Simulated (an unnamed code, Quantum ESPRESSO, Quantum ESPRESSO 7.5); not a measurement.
# Ballistic transmission: 1 layers of MgO(001) between Au(100) leads

How well does the junction conduct in the ballistic limit? It is: 1 layers of MgO(001) between Au(100) leads.

Calculated with Quantum ESPRESSO 7.5; plane-wave DFT, LDA, JTH PAW pseudopotentials (cross-check by the unnamed code with PAW datasets).

## (1) Starting point

The cell holds 15 atoms: 13 Au, 1 O and 1 Mg. Cell: a = 2.949 Å, b = 2.949 Å, c = 30.220 Å, α = 90.0°, β = 90.0°, γ = 90.0°. It derives from MgO. Regions: left lead, 6 atoms (6 Au); channel, 3 atoms (1 O, 1 Mg and 1 Au); right lead, 6 atoms (6 Au). The structure is stacked along c, and the current runs across the ab planes.

This run has no spin polarisation although its electron count is odd. A spin-polarised state was not tried and may lie lower.

## (2) SCF with pw.x

One periodic cell holds a stretch of lead, the junction and more lead; the atoms stay as built.

scf.in reads:

```
&control
  prefix = 'scf'
  outdir = './out'
  pseudo_dir = './pseudo'
  calculation = 'scf'
  tprnfor = .true.
/
&system
  ibrav = 0
  nat = 15
  ntyp = 3
  ecutwfc = 45
  ecutrho = 360
  occupations = 'smearing'
  smearing = 'mv'
  degauss = 0.01
/
&electrons
  conv_thr = 1e-07
  mixing_beta = 0.25
  electron_maxstep = 120
  mixing_mode = 'local-TF'
/
ATOMIC_SPECIES
  Au  196.9666  Au.LDA_PW-JTH.UPF
  O   15.9990  O.LDA_PW-JTH.UPF
  Mg  24.3050  Mg.LDA_PW-JTH.UPF
CELL_PARAMETERS angstrom
  2.94863527754790 0.00000000000000 0.00000000000000
  0.00000000000000 2.94863527754790 0.00000000000000
  0.00000000000000 0.00000000000000 30.22000000000000
ATOMIC_POSITIONS crystal
  Au  0.000000000000 0.000000000000 0.000000000000
  Au  0.500000000000 0.500000000000 0.068994043680
  Au  0.000000000000 0.000000000000 0.137988087359
  Au  0.500000000000 0.500000000000 0.206982131039
  Au  0.000000000000 0.000000000000 0.275976174719
  Au  0.500000000000 0.500000000000 0.344970218398
  O   0.500000000000 0.500000000000 0.431005956320
  Mg  0.000000000000 0.000000000000 0.431005956320
  Au  0.500000000000 0.500000000000 0.517041694242
  Au  0.000000000000 0.000000000000 0.586035737922
  Au  0.500000000000 0.500000000000 0.655029781602
  Au  0.000000000000 0.000000000000 0.724023825281
  Au  0.500000000000 0.500000000000 0.793017868961
  Au  0.000000000000 0.000000000000 0.862011912641
  Au  0.500000000000 0.500000000000 0.931005956320
K_POINTS automatic
  8 8 1 0 0 0
```

Command:

```sh
$ OMP_NUM_THREADS=1 mpirun -n 4 pw.x -nk 4 -in scf.in > scf.out
```

The program printed:

```text
Program PWSCF v.7.5 starts
[citation notice left out]

     Parallel version (MPI & OpenMP), running on       4 processor cores
     Number of MPI processes:                 4
     Threads/MPI process:                     1

     MPI processes distributed on     1 nodes
[...]
Current dimensions of program PWSCF are:
     Max number of different atomic species (ntypx) = 10
     Max number of k-points (npk) =  40000
     Max angular momentum in pseudopotentials (lmaxx) =  4
     file Au.LDA_PW-JTH.UPF: wavefunction(s)  6S 0S 6P 0P 5D 0D renormalized
     file O.LDA_PW-JTH.UPF: wavefunction(s)  0S 2P 0P renormalized
     file Mg.LDA_PW-JTH.UPF: wavefunction(s)  3P renormalized
     Message from routine setup:
     using ibrav=0 with symmetry is DISCOURAGED, use correct ibrav instead

     K-points division:     npool     =       4
     Subspace diagonalization in iterative solution of the eigenvalue problem:
     a serial algorithm will be used

     G-vector sticks info
     --------------------
     sticks:   dense  smooth     PW     G-vecs:    dense   smooth      PW
     Sum         885     437    137               204549    72191   12705

     Using Slab Decomposition

     bravais-lattice index     =            0
     lattice parameter (alat)  =       5.5721  a.u.
     unit-cell volume          =    1773.0998 (a.u.)^3
     number of atoms/cell      =           15
     number of atomic types    =            3
     number of electrons       =       159.00
     number of Kohn-Sham states=           96
     kinetic-energy cutoff     =      45.0000  Ry
     charge density cutoff     =     360.0000  Ry
     scf convergence threshold =      1.0E-07
     mixing beta               =       0.2500
     number of iterations used =            8  local-TF  mixing
     Exchange-correlation= SLA PW NOGX NOGC
                           (   1   4   0   0   0   0   0)

     celldm(1)=   5.572113  celldm(2)=   0.000000  celldm(3)=   0.000000
     celldm(4)=   0.000000  celldm(5)=   0.000000  celldm(6)=   0.000000

     crystal axes: (cart. coord. in units of alat)
               a(1) = (   1.000000   0.000000   0.000000 )
               a(2) = (   0.000000   1.000000   0.000000 )
               a(3) = (   0.000000   0.000000  10.248809 )

     reciprocal axes: (cart. coord. in units 2 pi/alat)
               b(1) = (  1.000000  0.000000  0.000000 )
               b(2) = (  0.000000  1.000000  0.000000 )
               b(3) = (  0.000000  0.000000  0.097572 )

     PseudoPot. # 1 for Au read from file:
     ./pseudo/Au.LDA_PW-JTH.UPF
     Pseudo is Projector augmented-wave + core cor, Zval = 11.0
     Generated using ATOMPAW code
     Shape of augmentation charge: SINC**2
     Using radial grid of 1127 points,  6 beta functions with:
                l(1) =   0
                l(2) =   0
                l(3) =   1
                l(4) =   1
                l(5) =   2
                l(6) =   2
     Q(r) pseudized with 0 coefficients

     PseudoPot. # 2 for O  read from file:
     ./pseudo/O.LDA_PW-JTH.UPF
     Pseudo is Projector augmented-wave + core cor, Zval =  6.0
     Generated using ATOMPAW code
     Shape of augmentation charge: SINC**2
     Using radial grid of  943 points,  4 beta functions with:
                l(1) =   0
                l(2) =   0
                l(3) =   1
                l(4) =   1
     Q(r) pseudized with 0 coefficients

     PseudoPot. # 3 for Mg read from file:
     ./pseudo/Mg.LDA_PW-JTH.UPF
     Pseudo is Projector augmented-wave + core cor, Zval = 10.0
     Generated using ATOMPAW code
     Shape of augmentation charge: SINC**2
     Using radial grid of  976 points,  4 beta functions with:
                l(1) =   0
                l(2) =   0
                l(3) =   1
                l(4) =   1
     Q(r) pseudized with 0 coefficients

     atomic species   valence    mass     pseudopotential
     Au               11.00   196.96660     Au( 1.00)
     O                 6.00    15.99900     O ( 1.00)
     Mg               10.00    24.30500     Mg( 1.00)

      8 Sym. Ops. (no inversion) found

   Cartesian axes

     site n.     atom                  positions (alat units)
         1        Au     tau(   1) = (   0.0000000   0.0000000   0.0000000  )
         2        Au     tau(   2) = (   0.5000000   0.5000000   0.7071068  )
         3        Au     tau(   3) = (   0.0000000   0.0000000   1.4142136  )
         4        Au     tau(   4) = (   0.5000000   0.5000000   2.1213203  )
         5        Au     tau(   5) = (   0.0000000   0.0000000   2.8284271  )
         6        Au     tau(   6) = (   0.5000000   0.5000000   3.5355339  )
         7        O      tau(   7) = (   0.5000000   0.5000000   4.4172978  )
         8        Mg     tau(   8) = (   0.0000000   0.0000000   4.4172978  )
         9        Au     tau(   9) = (   0.5000000   0.5000000   5.2990616  )
        10        Au     tau(  10) = (   0.0000000   0.0000000   6.0061684  )
        11        Au     tau(  11) = (   0.5000000   0.5000000   6.7132752  )
        12        Au     tau(  12) = (   0.0000000   0.0000000   7.4203820  )
        13        Au     tau(  13) = (   0.5000000   0.5000000   8.1274887  )
        14        Au     tau(  14) = (   0.0000000   0.0000000   8.8345955  )
        15        Au     tau(  15) = (   0.5000000   0.5000000   9.5417023  )

     number of k points=    15  Marzari-Vanderbilt smearing, width (Ry)=  0.0100
                       cart. coord. in units 2pi/alat
        k(    1) = (   0.0000000   0.0000000   0.0000000), wk =   0.0312500
        k(    2) = (   0.0000000   0.1250000   0.0000000), wk =   0.1250000
        k(    3) = (   0.0000000   0.2500000   0.0000000), wk =   0.1250000
        k(    4) = (   0.0000000   0.3750000   0.0000000), wk =   0.1250000
        k(    5) = (   0.0000000  -0.5000000   0.0000000), wk =   0.0625000
        k(    6) = (   0.1250000   0.1250000   0.0000000), wk =   0.1250000
        k(    7) = (   0.1250000   0.2500000   0.0000000), wk =   0.2500000
        k(    8) = (   0.1250000   0.3750000   0.0000000), wk =   0.2500000
        k(    9) = (   0.1250000  -0.5000000   0.0000000), wk =   0.1250000
        k(   10) = (   0.2500000   0.2500000   0.0000000), wk =   0.1250000
[...]
k(   15) = (  -0.5000000  -0.5000000   0.0000000), wk =   0.0312500

     Dense  grid:   204549 G-vectors     FFT dimensions: (  36,  36, 360)

     Smooth grid:    72191 G-vectors     FFT dimensions: (  24,  24, 243)

     Estimated max dynamical RAM per process >     409.43 MB

     Estimated total dynamical RAM >       1.45 GB

[...]
5.0549   5.5718   6.0005   6.5897   6.8854   6.9775   7.0409   7.0891
     7.2016   7.2311   7.2640   7.3356   7.4425   7.5837   7.7565   7.9510
     8.1600   8.2125   8.3704   8.5726   8.7548   8.9073   9.0217   9.0843
     9.1338   9.1338   9.2202   9.2202   9.3566   9.3566   9.5300   9.5300
     9.7648   9.7648   9.7992   9.8310   9.9863   9.9911   9.9911  10.0654
    10.2812  10.3175  10.3175  10.3474  10.4622  10.4890  10.4890  10.4972
    10.5448  10.5469  10.6128  10.6229  10.7003  10.8061  10.8844  10.8844
    10.9218  10.9339  10.9339  11.0451  11.1648  11.2780  11.3354  11.3354
    11.3749  11.4520  11.4865  11.4865  11.5063  11.5251  11.7232  11.7232
    11.8093  11.8093  12.0391  12.1643  13.8975  13.9651  15.7489  18.5733
    19.8827  20.3412  22.7456  22.7893  22.9864  23.4405  23.4405  23.7354

          k = 0.0000 0.1250 0.0000 (  8978 PWs)   bands (ev):

   -60.6402 -28.1444 -28.0061 -27.9977  -4.6006   4.5561   4.7264   5.0166
     5.3504   5.8412   6.2428   6.8059   7.0857   7.1708   7.2336   7.2823
     7.3967   7.4258   7.4694   7.5406   7.6467   7.7846   7.9450   8.1181
     8.2724   8.3007   8.4885   8.6558   8.8119   8.9249   8.9821   9.1452
     9.1722   9.2279   9.2548   9.2897   9.3488   9.3833   9.3858   9.4223
     9.4282   9.5105   9.5484   9.5821   9.6793   9.8502   9.9119   9.9629
    10.0837  10.2095  10.2545  10.2915  10.3442  10.3964  10.4179  10.4619
    10.4916  10.5421  10.5461  10.5590  10.5702  10.6490  10.6641  10.7217
    10.8160  10.8300  10.9507  10.9835  10.9862  11.0817  11.1406  11.1571
    11.2598  11.2707  11.3877  11.4434  11.5990  11.6568  11.7311  11.7326
    11.7431  11.7518  13.0642  13.1846  14.8825  14.8885  16.3153  18.4647
    19.8131  19.8341  21.6403  21.7022  22.2441  22.6519  22.6737  23.3223

          k = 0.0000 0.2500 0.0000 (  9000 PWs)   bands (ev):

   -60.6389 -28.1429 -28.0242 -27.9956  -4.3954   5.4857   5.6125   5.8232
     6.0552   6.3880   6.6453   7.0078   7.1996   7.4340   7.4987   7.5151
     7.6007   7.6295   8.1127   8.1654   8.3180   8.3372   8.5417   8.5927
     8.6943   8.7707   8.8680   8.9547   8.9776   9.0649   9.0844   9.0878
     9.1453   9.1748   9.2726   9.3079   9.3471   9.3593   9.3814   9.3848
     9.4001   9.4108   9.4322   9.4425   9.4525   9.5026   9.5707   9.6108
     9.6883   9.6975   9.7278   9.8273   9.8849  10.0176  10.1509  10.2002
    10.2201  10.3145  10.4639  10.5101  10.5964  10.6816  10.6941  10.7063
    10.7699  10.7746  10.7893  10.8027  10.8988  10.9763  11.2392  11.3133
    11.3920  11.4366  11.4925  11.5163  11.5678  11.5771  11.6280  11.6440
    12.5896  12.7824  14.2385  14.5894  16.1294  16.4822  17.4260  17.9023
    17.9973  18.2900  18.7925  19.4468  20.1038  20.4238  20.8869  21.5986

          k = 0.0000 0.3750 0.0000 (  8972 PWs)   bands (ev):

   -60.6377 -28.1414 -28.0421 -27.9935  -4.1757   6.6078   6.6081   6.6685
     6.6774   6.7220   6.7877   6.9297   7.0656   7.3054   7.4467   7.5589
     7.7707   7.7989   7.9861   8.4863   8.6433   8.6467   8.6755   8.7354
     8.8745   8.8892   8.9447   9.0614   9.1177   9.1274   9.1945   9.2030
     9.2051   9.2131   9.2250   9.2849   9.2912   9.2912   9.3456   9.3764
     9.4193   9.4216   9.5037   9.5092   9.5949   9.5953   9.7864   9.7986
     9.8035   9.9516  10.0200  10.0293  10.1462  10.1866  10.1868  10.2780
    10.4492  10.4657  10.5076  10.6845  10.6944  10.8379  10.8663  11.0428
    11.0522  11.1464  11.2382  11.2452  11.3697  11.3960  11.4081  11.4776
    11.5163  11.5184  11.5647  11.5769  11.6000  11.6620  11.8008  12.0971
    13.3121  13.8899  15.0681  15.2054  15.2637  15.5332  15.9351  16.1345
    16.6556  17.1277  17.6793  17.7615  18.5110  18.5339  19.3799  20.0482

          k = 0.0000-0.5000 0.0000 (  9000 PWs)   bands (ev):

   -60.6372 -28.1407 -28.0496 -27.9926  -4.0798   6.7023   6.7056   6.7967
     6.8117   6.9707   6.9908   7.0930   7.1987   7.4116   7.4329   7.5074
     7.7335   7.7539   7.9675   8.6914   8.6952   8.7757   8.8662   8.8892
     8.8912   8.9695   8.9709   8.9890   9.0032   9.0478   9.0602   9.0624
     9.0750   9.1074   9.1106   9.1612   9.1946   9.1987   9.2176   9.3259
     9.3343   9.4519   9.4903   9.5111   9.6615   9.6906   9.7045   9.7225
     9.8618   9.9768  10.0492  10.0821  10.4408  10.5363  10.5408  10.6173
    10.6207  10.7302  10.8622  10.8907  10.9211  11.0658  11.0961  11.2607
    11.2971  11.3198  11.3850  11.4480  11.5116  11.5176  11.5358  11.5372
    11.7167  12.8235  12.8500  12.9119  12.9883  13.0565  13.0774  13.0774
    13.1030  13.1080  13.1293  13.1576  13.1754  13.3785  15.3201  16.2146
    16.3412  16.4796  16.9322  17.5689  17.6259  18.1991  18.6559  19.4814

          k = 0.1250 0.1250 0.0000 (  8997 PWs)   bands (ev):

   -60.6396 -28.1438 -28.0058 -28.0045  -4.5242   4.8883   5.0526   5.3326
     5.6524   6.1264   6.5098   7.0694   7.3495   7.4041   7.4826   7.5546
     7.6280   7.6884   7.6886   7.7058   7.7777   7.8939   8.0348   8.1905
     8.3507   8.3536   8.5102   8.6474   8.7463   8.7930   8.7940   9.1659
     9.1863   9.2030   9.2406   9.2541   9.3590   9.4023   9.4055   9.4134
     9.4318   9.4359   9.4503   9.5452   9.5541   9.6517   9.7614   9.9315
    10.0080  10.0321  10.0907  10.1194  10.1663  10.2003  10.2076  10.2885
    10.3191  10.3385  10.3418  10.3628  10.5484  10.6318  10.6519  10.7420
    10.7601  10.7925  10.8910  10.9045  10.9625  11.0485  11.0795  11.0892
    11.1419  11.2336  11.2799  11.4697  11.5625  11.5844  11.7067  11.8075
    12.3166  12.3706  13.5681  13.7771  15.3724  15.5416  16.8600  18.4429
    19.7669  19.9476  21.5473  21.6826  22.2749  22.5328  22.7762  22.9177

[...]
the Fermi energy is    13.4379 ev

!    total energy              =   -9985.80781851 Ry
     total all-electron energy =     -9985.807819 Ry
     estimated scf accuracy    <       0.00000003 Ry
     smearing contrib. (-TS)   =       0.00085862 Ry
     internal energy E=F+TS    =   -9985.80867713 Ry

     The total energy is F=E-TS. E is the sum of the following terms:
     one-electron contribution =      32.74044887 Ry
     hartree contribution      =     141.23669897 Ry
     xc contribution           =    -163.49692273 Ry
     ewald contribution        =    -993.32639215 Ry
     one-center paw contrib.   =   -9002.96251010 Ry

     convergence has been achieved in  18 iterations

     Forces acting on atoms (cartesian axes, Ry/au):

     atom    1 type  1   force =     0.00000000    0.00000000   -0.00080939
     atom    2 type  1   force =     0.00000000    0.00000000    0.00055768
     atom    3 type  1   force =     0.00000000    0.00000000    0.00014015
     atom    4 type  1   force =     0.00000000    0.00000000   -0.00024312
     atom    5 type  1   force =     0.00000000    0.00000000    0.00072553
     atom    6 type  1   force =     0.00000000    0.00000000   -0.01731447
     atom    7 type  2   force =     0.00000000    0.00000000   -0.00000578
     atom    8 type  3   force =     0.00000000    0.00000000   -0.00007345
     atom    9 type  1   force =     0.00000000    0.00000000    0.01722193
     atom   10 type  1   force =     0.00000000    0.00000000   -0.00073047
     atom   11 type  1   force =     0.00000000    0.00000000    0.00028466
     atom   12 type  1   force =     0.00000000    0.00000000   -0.00008141
     atom   13 type  1   force =     0.00000000    0.00000000   -0.00052202
     atom   14 type  1   force =     0.00000000    0.00000000    0.00083073
     atom   15 type  1   force =     0.00000000    0.00000000    0.00001945

     Total force =     0.024486     Total SCF correction =     0.000387

[...]
=------------------------------------------------------------------------------=
   JOB DONE.
=------------------------------------------------------------------------------=
```

Elapsed: 3.8 min, on 4 MPI ranks of Arm Neoverse V2, shared host; peak memory 1.5 GiB; 15 min of CPU time.

Read from the output:

```
free energy  : -135863.8368 eV
Fermi energy : 13.44 eV
```

The program's own clock; routines nest. Time by routine:

```tsv
routine	wall time (s)	calls
PWSCF	229.2	1
electrons	218.8	1
c_bands	193.1	18
cegterg	174.9	72
h_psi	92.78	450
fftw	56.05	54888
vloc_psi	54.13	450
calbec	25.46	538
s_psi	18.97	450
add_vuspsi	18.97	450
h_psi:calbec	18.93	450
sum_band	17.9	18
init_run	8.37	1
wfcinit	7.33	1
```

The run needed 18 iterations to bring the estimated error under 1e-07 Ry; the largest force on any atom, held or free, is 0.45 eV/Å.

(Continued in part 2 of 3.)

[Logs are printed without paths, hosts, clocks, repeated set-up lines and the standing remarks that a program may print on its own settings, such as how far it seeks lower states.]

[Hosts, paths, dates, database ids (printed as entryN), source tags and the programs' standing remarks are cut or masked in the printed files.]

[Maps of the electrostatic potential energy from the unnamed code leave out the sawtooth potential of an applied field or a dipole correction, so their vacuum need not be flat; planar profiles and work functions include it.]
